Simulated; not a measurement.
Entries from a set of simulations; values are calculated unless marked as measured.

```json
{"subject": "H-terminated Si(111) with 2 oxygen atoms in back bonds of a 2×2 cell: bands and core levels", "lattice_ang": [[7.6792, 0.0, 0.0], [3.8396, 6.6504, 0.0], [0.0, 0.0, 24.4838]], "atoms": [["H", 0.1757, 0.9122, 0.7207], ["H", 0.4789, 0.0064, 0.6944], ["H", 0.0023, 0.4989, 0.6912], ["H", 0.4789, 0.5147, 0.6944], ["Si", 0.0796, 0.9602, 0.6657], ["Si", 0.4869, 0.0044, 0.633], ["Si", 0.0007, 0.4997, 0.63], ["Si", 0.4869, 0.5087, 0.633], ["O", 0.9263, 0.2001, 0.6599], ["O", 0.9263, 0.8736, 0.6599], ["Si", 0.8193, 0.354, 0.6065], ["Si", 0.3311, 0.3344, 0.5999], ["Si", 0.8193, 0.8266, 0.6065], ["Si", 0.3287, 0.8357, 0.5998], ["Si", 0.8344, 0.3245, 0.5089], ["Si", 0.3318, 0.3341, 0.5046], ["Si", 0.8344, 0.8411, 0.5089], ["Si", 0.3314, 0.8343, 0.5044], ["Si", 0.1639, 0.1678, 0.4735], ["Si", 0.6647, 0.1677, 0.473], ["Si", 0.1639, 0.6683, 0.4735], ["Si", 0.6715, 0.6643, 0.4763], ["Si", 0.1667, 0.1667, 0.3775], ["Si", 0.6667, 0.1667, 0.3775], ["Si", 0.1667, 0.6667, 0.3775], ["Si", 0.6667, 0.6667, 0.3775], ["Si", 0.0, 0.0, 0.3455], ["Si", 0.5, 0.0, 0.3455], ["Si", 0.0, 0.5, 0.3455], ["Si", 0.5, 0.5, 0.3455], ["H", 0.0, 0.0, 0.2859], ["H", 0.5, 0.0, 0.2859], ["H", 0.0, 0.5, 0.2859], ["H", 0.5, 0.5, 0.2859]], "method": "DFT, PBE, plane-wave PAW, scalar-relativistic; PAW set soft_1", "program": "unnamed code", "settings_of_one_run": "cutoff 420 eV, 3×3×1 k-mesh, Fermi-Dirac occupations, smearing width 0.02 eV, photon energies (21.2, 100, 150, 1486.7, 8047.8) eV, gaussian fwhm 0.45 eV, lorentzian fwhm at zero 0.1 eV, lorentzian slope 0.08 eV per eV, sample temperature 20 K, light unpolarised, analyser angle 90 deg from the beam (unpolarised) or the polarisation (linear), emission gaussian fwhm 0.8 eV, emission angle 45 deg from the normal, DOS method Gaussian, spectral half width 0.2 eV, supercell matrix ([2, 0, 0], [0, 2, 0], [0, 0, 1]), paw, dipole on, PAW set soft 1", "cost": "2 runs, 7.5 min in all on 4 threads of Arm Neoverse V1, shared host (the runs of this entry)", "notes": "The program’s warnings: xc potential rough in thin density. The affinity uses the Kohn–Sham gap, which is too small, so the true affinity is lower and the true ionisation potential usually higher.", "results": {"ionisation_potential": "5.09 eV (upper face; lower face 4.68 eV)", "electron_affinity_kohn_sham": "3.98 eV (slab's lowest empty level against the upper vacuum)"}}
```

[Logs are printed without paths, hosts, clocks, repeated set-up lines and the standing remarks that a program may print on its own settings, such as how far it seeks lower states.]

[Hosts, paths, dates, database ids (printed as entryN), source tags and the programs' standing remarks are cut or masked in the printed files.]

[Maps of the electrostatic potential energy from the program leave out the sawtooth potential of an applied field or a dipole correction, so their vacuum need not be flat; work functions include it.]
